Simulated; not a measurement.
# H-terminated Si(111) with 2 oxygen atoms in back bonds of a 2×2 cell: bands and core levels, part 3 of 4

Aim: core-level components, unfolded bands and work function of H-terminated Si(111) with 2 oxygen atoms in back bonds of a 2×2 cell.

DFT, PBE, plane-wave PAW, scalar-relativistic; PAW set soft_1.

So far, gap on the k-mesh (eV): step 2 (relaxation) 1.10.

### 3. Layer-resolved bands, DOS and potential (continued)

Sums over each group's atoms; a table of it gives point samples, which can step over narrow peaks. The DOS of the group by E, zero at the valence-band maximum; 7 of 14 lines; values in states/eV:

```
E (eV)  other layers: Si 3p  layer 3: Si 3p  middle: Si 3p  adsorbate: O 2p  layer 2: Si 3p  layer 1: Si 3p  other layers: Si 3s
   -21                    0               0              0           6.4e-6          3.1e-5          2.7e-5                    0
   -20                    0          7.1e-4         9.7e-5          0.00715          0.0507          0.0767                    0
   -19                    0               0              0                0               0               0                    0
   -18                    0               0              0                0               0               0                    0
   -17                    0               0              0                0               0               0                    0
   -16                    0               0              0                0               0               0                    0
   -15                    0               0              0                0               0               0                    0
   -14                    0               0              0                0               0               0                    0
   -13                    0               0              0                0               0               0                    0
   -12                    0               0              0                0               0               0               1.7e-5
   -11               0.0929          0.0838         0.0822            0.148          0.0640          0.0603                0.585
   -10                0.386           0.189          0.198            0.556           0.218           0.181                 1.40
    -9                0.728           0.338          0.343            0.543           0.361           0.299                 2.09
    -8                0.493           0.194          0.192            0.382           0.506           0.162                 1.06
    -7                0.698           0.314          0.524            0.813           0.639           0.387                 1.01
    -6                 1.39           0.794          0.781             1.09           0.532           0.800                 1.30
    -5                0.562           0.865          0.609             2.03           0.644            1.15                0.290
    -4                 6.19           0.819          0.851             2.48           0.953           0.978                0.150
    -3                 3.95            1.65           1.72             1.13            1.55            1.64                0.160
    -2                 5.30            2.99           3.12            0.697            2.20            1.64                0.256
    -1                 2.10            1.27           1.11            0.557            1.90            1.44               0.0407
     0                0.415           0.234          0.177           0.0974           0.121           0.172              0.00283
     1                0.144           0.143          0.159          0.00339          0.0567          0.0393               0.0744
     2                 2.76            1.33           1.37            0.222            1.56           0.745                 1.25
     3                 3.14            2.24           2.22           0.0920            1.31            1.03                0.947
     4                 4.67            2.00           2.30            0.161            1.72            1.84                0.933
```

This run's widths, added to any smearing of the DOS itself: Gaussian 0.45 eV, Lorentzian 0.1 eV plus 0.08 an eV of depth. Table of intensity by binding energy, zero at the valence-band maximum; values in % of the maximum within 13 eV:

```
binding energy (eV)  21.2 eV  100 eV  150 eV  1486.7 eV  8047.8 eV
                  0     9.27    13.7    15.5       8.38       3.44
                  2     46.0    63.6    78.6       53.5       23.0
                  4     98.9    96.4    98.3       50.4       29.4
                  6     53.6    61.2    66.5       69.8       61.3
                  8     28.3    36.7    43.6       73.2       70.1
                 10     23.4    35.0    43.0       87.0       86.5
                 12        -    6.12    7.75       16.2       16.0
                 14        -    2.23    2.85       4.33       3.77
                 16        -    2.45    3.27       3.87       2.73
                 18        -    6.67    9.24       9.46       5.44
                 20        -    32.8    45.8       45.5       24.8
                 22        -    7.71    10.7       10.9       6.08
```

Maxima picked by a test of local sharpness, so broad peaks and shoulders can be missing; peaks within 0.45 eV of a curve's cut are left out. Valence peaks, by row:

```
photon energy (eV)  binding energy (eV)  height (% of the maximum within 13 eV)  main shell  its share (%)
              21.2                9.199                                   25.28        O 2p           55.7
              21.2                4.099                                     100        O 2p          66.28
               100                20.05                                   32.86        O 2s          92.09
               100                9.349                                   37.53        O 2p          40.81
               100                4.199                                     100        O 2p          74.11
               100               0.8985                                   50.77       Si 3p          50.65
               150                20.05                                   45.91        O 2s          92.93
               150                9.349                                   47.15       Si 3s          51.57
               150                4.149                                     100        O 2p          62.72
              1487                20.05                                   45.69        O 2s          91.13
              1487                9.349                                     100       Si 3s          92.16
              1487                6.499                                   76.56       Si 3s           81.7
              1487                3.549                                   54.85       Si 3p          47.21
              1487                2.449                                      56       Si 3p          65.63
              8048                 20.1                                   24.87        O 2s          86.52
              8048                9.349                                     100       Si 3s          98.07
              8048                6.549                                   70.19       Si 3s          95.67
              8048                3.599                                   31.18       Si 3s          80.29
              8048                2.549                                   25.27       Si 3s          69.28
```

From the valence-band maximum. Table of planar mean, electrostatic potential by z:

```
z (Å)  planar mean, electrostatic potential (eV)
    0                                       4.90
    1                                       4.73
    2                                       4.68
    3                                       4.68
    4                                       4.68
    5                                       4.68
    6                                       4.55
    7                                       2.33
    8                                      -3.70
    9                                      -9.45
   10                                    -0.0850
   11                                      -1.94
   12                                      -9.98
   13                                      -2.05
   14                                    0.00761
   15                                      -8.59
   16                                      -5.40
   17                                       2.04
   18                                       4.71
   19                                       5.07
   20                                       5.09
   21                                       5.09
   22                                       5.09
   23                                       5.09
   24                                       4.98
```

Shapes are the site's partial DOS without matrix elements, which overweights lines from ligand s bands. The intensity by emission energy less the core level's binding energy, zero at the valence-band maximum; read off at these points; 7 of 9 lines; values in % of the unpolarised maximum:

```
emission energy less the core level's binding energy (eV)  Si K-beta  Si K-beta, E along x  Si K-beta, E along y  Si K-beta, E along z  Si L2,3    O K  O K, E along x
                                                    -22.0      0.598                 0.617                 0.611                 0.565     1.06  0.387           0.298
                                                    -21.0       1.11                  1.15                  1.15                  1.03     2.38  0.729           0.496
                                                    -20.0       1.52                  1.44                  1.76                  1.35     2.90  0.929           0.563
                                                    -19.0       1.12                  1.01                  1.34                 0.992     1.71  0.659           0.443
                                                    -18.0      0.725                 0.685                 0.815                 0.675     1.17  0.502           0.426
                                                    -17.0      0.636                 0.622                 0.673                 0.613     1.18  0.517           0.487
                                                    -16.0      0.679                 0.676                 0.698                 0.664     1.43  0.613           0.603
                                                    -15.0      0.810                 0.815                 0.822                 0.794     1.95  0.789           0.793
                                                    -14.0       1.06                  1.07                  1.07                  1.03     2.98   1.11            1.13
                                                    -13.0       1.55                  1.59                  1.57                  1.49     5.57   1.77            1.83
                                                    -12.0       2.85                  2.95                  2.91                  2.69     16.3   3.85            4.02
                                                    -11.0       6.44                  6.79                  6.68                  5.84     52.1   12.3            13.0
                                                    -10.0       11.8                  12.5                  12.4                  10.4     88.2   21.8            22.9
                                                     -9.0       15.3                  16.6                  16.5                  13.0     95.7   21.9            23.0
                                                     -8.0       16.9                  18.0                  17.8                  14.9     70.5   26.1            28.9
                                                     -7.0       24.4                  22.6                  22.3                  28.2     67.3   36.7            35.7
                                                     -6.0       31.1                  28.4                  26.8                  38.2     59.9   55.0            46.3
                                                     -5.0       35.4                  32.2                  30.9                  43.2     36.1   86.3            89.9
                                                     -4.0       60.8                  55.9                  55.7                  70.7     24.5   94.1            87.0
                                                     -3.0       86.8                  83.1                  83.0                  94.3     19.5   56.6            58.0
                                                     -2.5       98.0                  97.2                  96.2                   100     17.4   39.9            41.0
                                                     -2.3       99.8                   101                  99.4                  99.4     16.8   36.1            37.2
                                                     -2.2       99.9                   101                   100                  98.3     16.4   34.7            35.8
                                                     -2.0       98.5                   101                  99.3                  95.5     15.5   32.3            34.0
                                                     -1.0       68.0                  74.7                  72.8                  56.4     7.27   28.9            35.0
                                                      0.0       23.2                  27.8                  28.2                  13.5     2.11   12.4            13.6
                                                      1.0       5.52                  6.06                  6.07                  4.43    0.838   1.84            1.93
```

Broadened DOS, unweighted empty DOS against E, zero at the valence-band maximum; read off at these points:

```
E (eV)  broadened DOS, unweighted empty DOS (states/eV/cell)
 -0.97                                                     0
 -0.77                                                     0
 -0.57                                                     0
 -0.47                                                     0
 -0.27                                                     0
 -0.07                                                     0
  0.03                                                     0
  0.13                                                5.7e-5
  0.33                                               0.00178
  0.53                                                0.0288
  0.63                                                0.0914
  0.83                                                 0.584
  1.03                                                  2.04
  1.23                                                  4.03
  1.43                                                  5.30
  1.63                                                  6.69
  1.73                                                  7.96
  1.93                                                  11.2
  2.13                                                  13.0
  2.33                                                  13.4
  2.53                                                  15.1
  2.73                                                  17.0
  2.83                                                  17.4
  3.03                                                  17.5
  3.23                                                  17.8
  3.43                                                  18.6
  3.63                                                  19.5
  3.83                                                  20.7
  3.93                                                  21.8
  4.13                                                  24.6
  4.33                                                  26.3
```

The spectra weight each projected shell by its atomic cross section (Dirac–Hartree–Slater) and angular factor, for unpolarised light with the analyser at 90° from the beam. Broadening, on top of any smearing of the DOS itself: a Gaussian of 0.45 eV and a Lorentzian of 0.1 eV plus 0.08 times the binding energy (full widths), Fermi edge at 20 K. Each atom is damped by exp[−depth/(λ cos θ)], θ = 45° from the normal, λ from the universal curve. Curves are cut 10 eV under the photon energy, above any shell that the free atom's threshold puts out of reach, or at the lower edge of the window: 11.2 eV at 21.2 eV, 22.4 eV at 100 eV, 22.4 eV at 150 eV, 22.4 eV at 1486.7 eV and 22.4 eV at 8047.8 eV. Dipole terms alone, which is rough above 3 keV; no background, satellites or final-state effects.

How the area divides among the shells (%):

```
shell  21.2 eV  100 eV  150 eV  1486.7 eV  8047.8 eV
 H 1s     26.6     1.5     1.0        0.1        0.0
 O 2s      0.0    14.6    17.6       16.8       11.3
 O 2p     58.1    46.3    33.9        2.7        0.3
Si 3s      4.9    12.8    17.2       61.3       83.6
Si 3p     10.4    24.8    30.4       19.1        4.7
```

Cross sections used, in Mb an electron:

```
shell  21.2 eV  100 eV  150 eV  1486.7 eV  8047.8 eV
 H 1s      1.9   0.019  0.0055     3.0e-6     9.6e-9
 O 2s        -    0.26    0.15     9.4e-4     7.3e-6
 O 2p      2.7    0.29   0.098     6.3e-5     9.4e-8
Si 3s     0.13   0.076   0.041     5.3e-4     7.1e-6
Si 3p     0.15   0.070   0.034     8.8e-5     2.4e-7
```

Regions along c: top from 15.5 to 21.6 Å, middle from 10.2 to 14.5 Å, bottom from 3.0 to 9.1 Å. The top region's edge passes close to a layer, so the weights are only a guide.

The largest force component on a free atom is 0.020 eV/Å, so the atoms are at rest for these settings too.

Measured cost of this study's runs, whether or not they are used above (PBE, 34 atoms, k-mesh 3×3×1, cutoff 420 eV), all on 4 threads of Arm Neoverse V1, shared host:

| run | formula | runs | wall time |
| --- | --- | --- | --- |
| relaxation of atoms | Si12H4O | 1 | 2.2 min |
| SCF, states at listed k-points and DOS | Si12H4O | 1 | 5.3 min |
| SCF | Si23PH8O2 | 4 | 31 to 35 s each |

(Part 3 of 4 ends here.)

[Logs are printed without paths, hosts, clocks, repeated set-up lines and the standing remarks that a program may print on its own settings, such as how far it seeks lower states.]

[Hosts, paths, dates, database ids (printed as entryN), source tags and the programs' standing remarks are cut or masked in the printed files.]

[Maps of the electrostatic potential energy from the program leave out the sawtooth potential of an applied field or a dipole correction, so their vacuum need not be flat; work functions include it.]
